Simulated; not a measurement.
**How strongly the parts of twisted h-SiC/h-AlN monolayer on bilayer, 27.80° (78 atoms) bind**

Aim: the interaction energy between the two parts of twisted h-SiC/h-AlN monolayer on bilayer, 27.80° (78 atoms) and its distance dependence.

Program: an electronic-structure code. Level of theory: Kohn-Sham DFT, LDA, PAW (set soft_2), plane waves. Results are calculated unless marked as measured.

### Step 1. Set-up

The cell holds 78 atoms: 26 Si, 26 C, 13 Al and 13 N. Cell: a = 11.231 Å, b = 11.231 Å, c = 18.580 Å, α = 90.0°, β = 90.0°, γ = 120.0°. It derives from SiC and AlN. h-SiC (a = 3.1 Å) under h-AlN (a = 3.13 Å), monolayer on bilayer, commensurate cell of 13 unit cells a layer, twist 27.80 deg, both strained to the mean lattice constant; facing planes 3.19, 3.39 Å apart; 12 Å of vacuum; layers as built, displaced by a Gaussian of 0.01 Å. Regions: layer 1, 26 atoms (13 Si and 13 C); layer 2, 26 atoms (13 Si and 13 C); layer 3, 26 atoms (13 Al and 13 N). Vacuum lies along c.

Structure file:

```xyz
78
Lattice="11.2313 0.0000 0.0000 -5.6156 9.7266 0.0000 0.0000 0.0000 18.5800" Properties=species:S:1:pos:R:3
Si    0.4418    1.7484    6.0169
C     1.7192    0.4955    6.0082
Si   -0.4282    4.7454    6.0084
C     0.8763    3.4868    6.0043
Si   -1.2942    7.7324    6.0021
C     0.0018    6.4797    5.9919
Si    3.4528    0.9928    6.0116
C    -0.8890    9.4876    5.9776
Si    2.6018    4.0035    5.9902
C     3.8918    2.7551    5.9958
Si    1.7419    6.9910    5.9995
C     3.0140    5.7334    6.0101
Si    6.4875    0.2472    5.9870
C     2.1797    8.7434    6.0064
Si    5.6304    3.2259    6.0171
C     6.9068    1.9920    6.0088
Si    4.7475    6.2341    5.9798
C     6.0438    4.9930    6.0080
Si    3.8886    9.2361    5.9854
C     5.1858    7.9847    5.9835
Si    8.6284    2.5046    5.9859
C     9.9350    1.2466    6.0175
Si    7.7785    5.4689    6.0017
C    -2.1704    4.2392    6.0112
Si   -4.3214    8.4719    5.9950
C    -3.0313    7.2275    5.9902
Si    0.8744    3.5001    9.2014
C     2.1650    2.2489    9.1811
Si   -0.0006    6.4757    9.1765
C     1.2790    5.2405    9.1954
Si   -0.8727    9.4869    9.1860
C     0.4334    8.2293    9.2051
Si    3.8808    2.7277    9.1755
C     5.1679    1.4960    9.2034
Si    3.0343    5.7485    9.1824
C     4.3155    4.4857    9.1683
Si    2.1606    8.7304    9.1912
C     3.4541    7.4975    9.1895
Si    6.9052    1.9887    9.2062
C     8.2143    0.7447    9.1828
Si    6.0390    4.9933    9.1886
C     7.3357    3.7553    9.1941
Si    5.1814    7.9710    9.2032
C     6.4856    6.7116    9.1910
Si    9.9291    1.2403    9.1990
C    11.2182    0.0070    9.1837
Si   -2.1589    4.2517    9.1837
C    -0.8593    2.9753    9.1837
Si   -3.0248    7.2286    9.1858
C    -1.7360    5.9832    9.1863
Si    1.7056    0.4858    9.1828
C    -2.5773    8.9665    9.1692
Al    7.7664    1.0015   12.5761
N     7.3400    2.7495   12.6082
Al    5.6203    3.2507   12.5833
N     5.1775    4.9981   12.5796
Al    4.7566    0.2406   12.5688
N     4.3154    2.0082   12.5887
Al    3.4468    5.4918   12.5729
N     3.0228    7.2232   12.5631
Al    2.5838    2.4916   12.5725
N     2.1643    4.2348   12.5684
Al   -3.8923    9.2191   12.5978
N     1.2892    1.2349   12.5759
Al    1.2851    7.7355   12.5748
N     0.8685    9.4877   12.5751
Al    0.4173    4.7239   12.5874
N    -0.0163    6.4930   12.5954
Al   -0.4236    1.7393   12.5781
N    -0.8568    3.5000   12.5636
Al    4.3429    8.4863   12.5852
N     9.5094    0.4766   12.5894
Al   -1.7372    6.9855   12.5651
N    -2.1637    8.7113   12.5803
Al    8.6310    3.9825   12.5935
N    -3.0280    5.7267   12.5740
Al    6.5053    6.2197   12.5686
N     6.0591    7.9805   12.5842
```

### Step 2. Single point at the start

The forces at the start show how far the geometry lies from a minimum of this functional.

input.yaml

```yaml
crystal:
  lattice:
    - [11.2313, 0.0, 0.0]
    - [-5.61565, 9.72659, 0.0]
    - [0.0, 0.0, 18.58]
  atoms:
    - { symbol: Si, position: [0.12921, 0.17975, 0.32384] }
    - { symbol: C, position: [0.17854, 0.05094, 0.32337] }
    - { symbol: Si, position: [0.20581, 0.48788, 0.32338] }
    - { symbol: C, position: [0.25726, 0.35848, 0.32316] }
    - { symbol: Si, position: [0.28226, 0.79498, 0.32304] }
    - { symbol: C, position: [0.33325, 0.66618, 0.32249] }
    - { symbol: Si, position: [0.35846, 0.10207, 0.32355] }
    - { symbol: C, position: [0.40856, 0.97543, 0.32172] }
    - { symbol: Si, position: [0.43746, 0.4116, 0.3224] }
    - { symbol: C, position: [0.48814, 0.28325, 0.3227] }
    - { symbol: Si, position: [0.51447, 0.71875, 0.3229] }
    - { symbol: C, position: [0.56309, 0.58946, 0.32347] }
    - { symbol: Si, position: [0.59033, 0.02541, 0.32223] }
    - { symbol: C, position: [0.64353, 0.89892, 0.32327] }
    - { symbol: Si, position: [0.66714, 0.33166, 0.32385] }
    - { symbol: C, position: [0.71736, 0.2048, 0.3234] }
    - { symbol: Si, position: [0.74317, 0.64093, 0.32184] }
    - { symbol: C, position: [0.79479, 0.51334, 0.32336] }
    - { symbol: Si, position: [0.82101, 0.94957, 0.32214] }
    - { symbol: C, position: [0.87218, 0.82091, 0.32204] }
    - { symbol: Si, position: [0.897, 0.2575, 0.32217] }
    - { symbol: C, position: [0.94866, 0.12816, 0.32387] }
    - { symbol: Si, position: [0.9737, 0.56226, 0.32302] }
    - { symbol: C, position: [0.02467, 0.43584, 0.32353] }
    - { symbol: Si, position: [0.05074, 0.871, 0.32266] }
    - { symbol: C, position: [0.10164, 0.74307, 0.3224] }
    - { symbol: Si, position: [0.25778, 0.35985, 0.49523] }
    - { symbol: C, position: [0.30837, 0.23121, 0.49414] }
    - { symbol: Si, position: [0.33283, 0.66577, 0.49389] }
    - { symbol: C, position: [0.38327, 0.53878, 0.49491] }
    - { symbol: Si, position: [0.40998, 0.97536, 0.4944] }
    - { symbol: C, position: [0.46162, 0.84606, 0.49543] }
    - { symbol: Si, position: [0.48575, 0.28044, 0.49384] }
    - { symbol: C, position: [0.53704, 0.15381, 0.49534] }
    - { symbol: Si, position: [0.56567, 0.59101, 0.49421] }
    - { symbol: C, position: [0.61483, 0.46118, 0.49345] }
    - { symbol: Si, position: [0.64116, 0.89758, 0.49468] }
    - { symbol: C, position: [0.69296, 0.77083, 0.49459] }
    - { symbol: Si, position: [0.71705, 0.20446, 0.49549] }
    - { symbol: C, position: [0.76966, 0.07656, 0.49423] }
    - { symbol: Si, position: [0.79438, 0.51337, 0.49454] }
    - { symbol: C, position: [0.84619, 0.38609, 0.49484] }
    - { symbol: Si, position: [0.87109, 0.81951, 0.49533] }
    - { symbol: C, position: [0.92247, 0.69003, 0.49467] }
    - { symbol: Si, position: [0.94782, 0.12752, 0.4951] }
    - { symbol: C, position: [0.99919, 0.00072, 0.49428] }
    - { symbol: Si, position: [0.02634, 0.43712, 0.49428] }
    - { symbol: C, position: [0.07644, 0.30589, 0.49428] }
    - { symbol: Si, position: [0.10227, 0.74318, 0.49439] }
    - { symbol: C, position: [0.153, 0.61514, 0.49442] }
    - { symbol: Si, position: [0.17684, 0.04995, 0.49423] }
    - { symbol: C, position: [0.23145, 0.92185, 0.4935] }
    - { symbol: Al, position: [0.74298, 0.10297, 0.67686] }
    - { symbol: "N", position: [0.79487, 0.28268, 0.67859] }
    - { symbol: Al, position: [0.66752, 0.33421, 0.67725] }
    - { symbol: "N", position: [0.71792, 0.51386, 0.67705] }
    - { symbol: Al, position: [0.43588, 0.02474, 0.67647] }
    - { symbol: "N", position: [0.48746, 0.20646, 0.67754] }
    - { symbol: Al, position: [0.5892, 0.56462, 0.67669] }
    - { symbol: "N", position: [0.64045, 0.74262, 0.67616] }
    - { symbol: Al, position: [0.35813, 0.25616, 0.67667] }
    - { symbol: "N", position: [0.41039, 0.43538, 0.67645] }
    - { symbol: Al, position: [0.12735, 0.94782, 0.67803] }
    - { symbol: "N", position: [0.17827, 0.12696, 0.67685] }
    - { symbol: Al, position: [0.51207, 0.79529, 0.67679] }
    - { symbol: "N", position: [0.56505, 0.97544, 0.67681] }
    - { symbol: Al, position: [0.27999, 0.48567, 0.67747] }
    - { symbol: "N", position: [0.33232, 0.66755, 0.6779] }
    - { symbol: Al, position: [0.05169, 0.17882, 0.67697] }
    - { symbol: "N", position: [0.10363, 0.35984, 0.67619] }
    - { symbol: Al, position: [0.82292, 0.87248, 0.67735] }
    - { symbol: "N", position: [0.87119, 0.049, 0.67758] }
    - { symbol: Al, position: [0.20442, 0.71819, 0.67627] }
    - { symbol: "N", position: [0.25516, 0.89562, 0.67709] }
    - { symbol: Al, position: [0.9732, 0.40944, 0.6778] }
    - { symbol: "N", position: [0.02478, 0.58877, 0.67675] }
    - { symbol: Al, position: [0.89894, 0.63945, 0.67646] }
    - { symbol: "N", position: [0.94972, 0.82048, 0.6773] }
kpoints:
  mp_grid: { grid: [3, 3, 1] }
hamiltonian:
  xc: lda
scf:
  occupations: { method: fixed }
output:
  forces: true
```

Command:

```
$ dft run input.yaml --threads 4 --pin off --max-ram 15872MiB --backend cpu --events-out ev --progress --plain --runs-dir out
```

Numbers of over 12 decimals in the logs are rounded to 6 here.

The program printed:

```text
Engine: dft, aarch64-unknown-linux-gnu
Pseudopotentials: kind: paw
Pseudopotential: Si, paw, valence charge 4, recommended cutoff 420 eV (normal), Si.paw
Pseudopotential: C, paw, valence charge 4, recommended cutoff 420 eV (normal), C.paw
Pseudopotential: Al, paw, valence charge 3, recommended cutoff 420 eV (normal), Al.paw
Pseudopotential: N, paw, valence charge 5, recommended cutoff 420 eV (normal), N.paw
Functional definition: SPW92
  exchange = slater_x
  correlation = pw_c
Crystal: 78 atoms, lattice volume = 2029.721 Å³
Basis set: ecut = 420 eV, 39681 PW (Γ)
Bands: 234, of which v1, the nominal top of the filled ones, is band 156 counted from 1 (155 counted from 0)
Symmetry: 1 space group operations
Space group: P1 (ITA 1), of the structure as read, at distance tolerance 1.3e-4 Å
k-points: 5 of 9 (time reversal used)
Non-local potential: Si, projectors of the file, l = 0: 2, l = 1: 2, l = 2: 2
Non-local potential: C, projectors of the file, l = 0: 2, l = 1: 2, l = 2: 1
Non-local potential: Al, projectors of the file, l = 0: 2, l = 1: 2, l = 2: 1
Non-local potential: N, projectors of the file, l = 0: 2, l = 1: 2, l = 2: 1
PAW form: soft (Blöchl's): semilocal exchange-correlation on the pseudo side does not see the compensation charge
PAW frozen core: Si, regenerated for the run's functional, and the local potential with it (the file was generated under x = pbe(κ = 0.804, μ = 0.219515), c = pbe(β = 0.066725))
PAW frozen core: C, regenerated for the run's functional, and the local potential with it (the file was generated under x = pbe(κ = 0.804, μ = 0.219515), c = pbe(β = 0.066725))
PAW frozen core: Al, regenerated for the run's functional, and the local potential with it (the file was generated under x = pbe(κ = 0.804, μ = 0.219515), c = pbe(β = 0.066725))
PAW frozen core: N, regenerated for the run's functional, and the local potential with it (the file was generated under x = pbe(κ = 0.804, μ = 0.219515), c = pbe(β = 0.066725))
PAW one-centre angular grid: Si, 110 points (default); XC on 64 Gauss nodes
PAW one-centre angular grid: C, 110 points (default); XC on 64 Gauss nodes
PAW one-centre angular grid: Al, 110 points (default); XC on 64 Gauss nodes
PAW one-centre angular grid: N, 110 points (default); XC on 64 Gauss nodes
Initial density: superposition of atomic densities (neutral atoms: chi_scale 0, normalization atom), corrected by the library's trained network
Initial wavefunctions: pseudopotential atomic-orbital guess
Functional: x = slater, c = lda
SCF iter   1: F=—  HF=-33677.471852 eV  |F-HF|=—  |Δ(HF+E_count)|=         —  Δρ=4.94e-3  dr2=6.20e-1  ethr=1.77e-3  ⟨swp⟩=5.4  Hψ=4880  notcnv=0  defer=371
preconditioner: auto → Resta (q_TF=auto, 1.997 Å⁻¹)  ε∞=3.0  [insulator: Δε(μ)=1.882 eV  Ē_g=10.330 eV  n_scr=286 (ndim 8)  ℏωp=14.6 eV  f_vac=0.427  ε∞_Penn≈3.0  vacuum switching on, ρ_ref=7.7e-3 e/Å³]
SCF iter   2: F=—  HF=-33677.324748 eV  |F-HF|=—  |Δ(HF+E_count)|=   1.47e-1  Δρ=2.29e-3  dr2=8.34e-2  ethr=1.99e-4  ⟨swp⟩=2.0  Hψ=1763  notcnv=0  defer=379
SCF iter   3: F=—  HF=-33677.309797 eV  |F-HF|=—  |Δ(HF+E_count)|=   1.50e-2  Δρ=1.04e-3  dr2=2.07e-2  ethr=2.67e-5  ⟨swp⟩=2.0  Hψ=1410  notcnv=0  defer=210
automatic band count: iteration 3 solves 200 bands in place of 234: the levels show a gap, and the empty bands left out lie too high to hold charge; the band table lists the bands solved (type scf.n_extra_bands for more)
SCF iter   4: F=—  HF=-33677.306995 eV  |F-HF|=—  |Δ(HF+E_count)|=   2.80e-3  Δρ=2.51e-4  dr2=1.82e-3  ethr=6.62e-6  ⟨swp⟩=2.0  Hψ=1594  notcnv=0  defer=210
SCF iter   5: F=—  HF=-33677.306674 eV  |F-HF|=—  |Δ(HF+E_count)|=   3.21e-4  Δρ=7.92e-5  dr2=1.20e-4  ethr=5.84e-7  ⟨swp⟩=2.0  Hψ=1586  notcnv=0  defer=210
SCF iter   6: F=—  HF=-33677.306659 eV  |F-HF|=—  |Δ(HF+E_count)|=   1.47e-5  Δρ=2.75e-5  dr2=1.79e-5  ethr=3.85e-8  ⟨swp⟩=2.0  Hψ=1586  notcnv=0  defer=197
SCF iter   7: F=—  HF=-33677.306614 eV  |F-HF|=—  |Δ(HF+E_count)|=   4.52e-5  Δρ=8.20e-6  dr2=1.26e-6  ethr=5.72e-9  ⟨swp⟩=2.0  Hψ=1752  notcnv=0  defer=197
SCF iter   8: F=—  HF=-33677.306614 eV  |F-HF|=—  |Δ(HF+E_count)|=   9.85e-9  Δρ=3.55e-6  dr2=2.72e-7  ethr=4.03e-10  ⟨swp⟩=2.0  Hψ=1584  notcnv=0  defer=197
SCF iter   9: F=-33677.306614 eV  HF=-33677.306614 eV  |F-HF|=1.69e-9  |Δ(HF+E_count)|=   2.47e-8  Δρ=8.39e-7  dr2=1.65e-8  ethr=3.21e-11  ⟨swp⟩=5.0  Hψ=3408  notcnv=0
SCF 1 converged in 9 iterations: F = -33677.306614 eV  dr2 = 1.65e-8
  greatest PAW one-centre occupation: 0.785 electrons in one spin orbital (limit 2), on the N atom at site 75 (counted from 0), in its partial waves of l = 0
SCF converged after 9 iterations
Free energy (F): -33677.306614 eV
Harris-Foulkes:  -33677.306614 eV  (|F-HF|=1.69e-9)
Internal energy: -33677.306614 eV  (E = F + TS)
E sigma→0 (E₀):  -33677.306614 eV
Fermi energy:    0.399887 eV
--- Per-component energies (eV) ---
  E_band       = -1608.360135
  E_kinetic    = 5431.115072
  E_local      = -68525.381224  (includes V_loc(G=0)·N_el)
  E_nonlocal   = 2171.475591
  E_hartree    = 32017.911387
  E_xc         = -3947.248446
  E_vxc        = -4132.957179  (∫ρ·V_xc dr)
  E_paw        = -22329.714851  (= ΣΔE_a)
  E_vpaw       = -588.420576  (= ΣTr[D̂ρ^β])
  E_aug_tail   = 0.001542  (compensation charges beyond the density's cutoff)
  E_ewald      = 21498.943184
  E_core_change = 5.591131  (= ΣΔE_core)
  E_smearing   = -0.000000  (= −TS)
  E_closure    = 0.000000  (closes the sum)
  Σ components = -33677.306614   (vs F -33677.306614, Δ=0.00e0)
--- Forces (eV/Å), atoms counted from 1 ---
  atom   1  Si    -0.34398631    -0.07425769     0.02902159
  atom   2  C      0.25360666    -0.07539654    -0.03953097
  atom   3  Si    -0.03996708    -0.49858469     0.03705946
  atom   4  C     -0.17666441     0.36766098    -0.08649188
  atom   5  Si    -0.28297285    -0.03971662    -0.01487613
  atom   6  C      0.23031014     0.42939504    -0.01762219
  atom   7  Si    -0.38642431     0.61571475    -0.04687945
  atom   8  C      1.01506232    -0.39073344     0.00975325
  atom   9  Si    -0.21785741    -0.46275567     0.15312245
  atom  10  C      0.05765163    -0.40299940    -0.00914750
  atom  11  Si    -0.36332592     0.04891025     0.07629208
  atom  12  C      0.36201612     0.38367947    -0.16726165
  atom  13  Si    -0.51611319    -0.05465753     0.14014013
  atom  14  C     -0.55482391    -0.36889774    -0.16420967
[...]
atom  77  Al    -0.80560762     0.38447756    -0.18931233
  atom  78  N     -0.05957197    -0.39759162     0.06208750
  max |Σ_I F_I| component: 4.86e-3 eV/Å
```

Run time: 85 s. Hardware: 4 threads of Arm Neoverse V1, shared host; peak memory 7.2 GiB; 5.6 min of CPU time.

The r.m.s. force at the start is 0.31 eV/Å.

### Step 3. Relaxation

With the cell held, the atoms are moved downhill towards a nearby minimum.

input.yaml

```yaml
crystal:
  lattice:
    - [11.2313, 0.0, 0.0]
    - [-5.61565, 9.72659, 0.0]
    - [0.0, 0.0, 18.58]
  atoms:
    [... the 78 atom lines of step 2 ...]
kpoints:
  mp_grid: { grid: [3, 3, 1] }
hamiltonian:
  xc: lda
scf:
  occupations: { method: fixed }
output:
  forces: true
relax:
  f_tol: 0.05
  max_steps: 120
```

The program printed:

```text
[...]
Crystal: 78 atoms, lattice volume = 2029.721 Å³
Basis set: ecut = 420 eV, 39681 PW (Γ)
Bands: 234, of which v1, the nominal top of the filled ones, is band 156 counted from 1 (155 counted from 0)
Symmetry: 1 space group operations
[...]
k-points: 5 of 9 (time reversal used)
[...]
SCF iter   1: F=—  HF=-33677.471852 eV  |F-HF|=—  |Δ(HF+E_count)|=         —  Δρ=4.94e-3  dr2=6.20e-1  ethr=1.77e-3  ⟨swp⟩=5.4  Hψ=4880  notcnv=0  defer=371
[...]
SCF iter   6: F=-33677.306606 eV  HF=-33677.306616 eV  |F-HF|=1.06e-5  |Δ(HF+E_count)|=   4.17e-6  Δρ=2.72e-5  dr2=1.76e-5  ethr=2.00e-8  ⟨swp⟩=3.0  Hψ=3959  notcnv=0
SCF 1 converged in 6 iterations: F = -33677.306606 eV  dr2 = 1.76e-5
[...]
relax step   1: F+E_penalty+E_count = -33677.30660567 eV  Δ(F+E_penalty+E_count) = +0.000e0 eV  max|allowed force component| = 1.015e0 eV/Å  Δτ_max = 0.0000 Å  (6 SCF iters, dr2 threshold 6.25e-5 eV, accepted)
[...]
relax step   2: F+E_penalty+E_count = -33677.50054645 eV  Δ(F+E_penalty+E_count) = -1.939e-1 eV  max|allowed force component| = 5.096e-1 eV/Å  Δτ_max = 0.1324 Å  (6 SCF iters, dr2 threshold 6.44e-5 eV, accepted)
[...]
relax step   3: F+E_penalty+E_count = -33677.59885640 eV  Δ(F+E_penalty+E_count) = -9.831e-2 eV  max|allowed force component| = 2.614e-1 eV/Å  Δτ_max = 0.0954 Å  (7 SCF iters, dr2 threshold 1.62e-5 eV, accepted)
[...]
relax step   4: F+E_penalty+E_count = -33677.64889759 eV  Δ(F+E_penalty+E_count) = -5.004e-2 eV  max|allowed force component| = 3.637e-2 eV/Å  Δτ_max = 0.0538 Å  (6 SCF iters, dr2 threshold 1.72e-5 eV, accepted)
[...]
relax step   5: F+E_penalty+E_count = -33677.64889955 eV  Δ(F+E_penalty+E_count) = -1.963e-6 eV  max|allowed force component| = 3.656e-2 eV/Å  Δτ_max = 0.0000 Å  (4 SCF iters, accepted)
SCF converged after 4 iterations
Free energy (F): -33677.648900 eV
[...]
Internal energy: -33677.648900 eV  (E = F + TS)
E sigma→0 (E₀):  -33677.648900 eV
Fermi energy:    0.367480 eV
[...]
Σ components = -33677.648900   (vs F -33677.648900, Δ=0.00e0)
--- Forces (eV/Å), atoms counted from 1 ---
  atom   1  Si     0.00171792    -0.00896452    -0.00466785
  atom   2  C      0.00427093     0.00373720    -0.00019554
  atom   3  Si     0.00114499     0.00440146    -0.00748257
  atom   4  C      0.00246355     0.00216426    -0.00047980
[...]
atom  78  N      0.01034546    -0.00602273     0.01246624
  max |Σ_I F_I| component: 9.35e-4 eV/Å
--- Relaxed structure (5 steps of the walk, 5 accepted, 0 SCFs on fresh bases) ---
  F+E_penalty+E_count = -33677.64889955 eV   max|allowed force component| = 3.656e-2 eV/Å
  atoms:
    - { symbol: Si, position: [0.128315, 0.179224, 0.324578] }
    - { symbol: C, position: [0.179762, 0.051232, 0.323720] }
    - { symbol: Si, position: [0.205616, 0.487175, 0.324569] }
    - { symbol: C, position: [0.256730, 0.358736, 0.324355] }
[...]
- { symbol: N, position: [0.947748, 0.821209, 0.673623] }
```

The job ended after 5.1 min (4 threads; peak memory 7.1 GiB; 20 min of CPU time).

The relaxation converged after 5 steps, 0.342 eV below its start, with a largest force component of 0.037 eV/Å.

[end of part 1 of 3]

[Logs are printed without paths, hosts, clocks, repeated set-up lines and the standing remarks that a program may print on its own settings, such as how far it seeks lower states.]

[Hosts, paths, dates, database ids (printed as entryN), source tags and the programs' standing remarks are cut or masked in the printed files.]
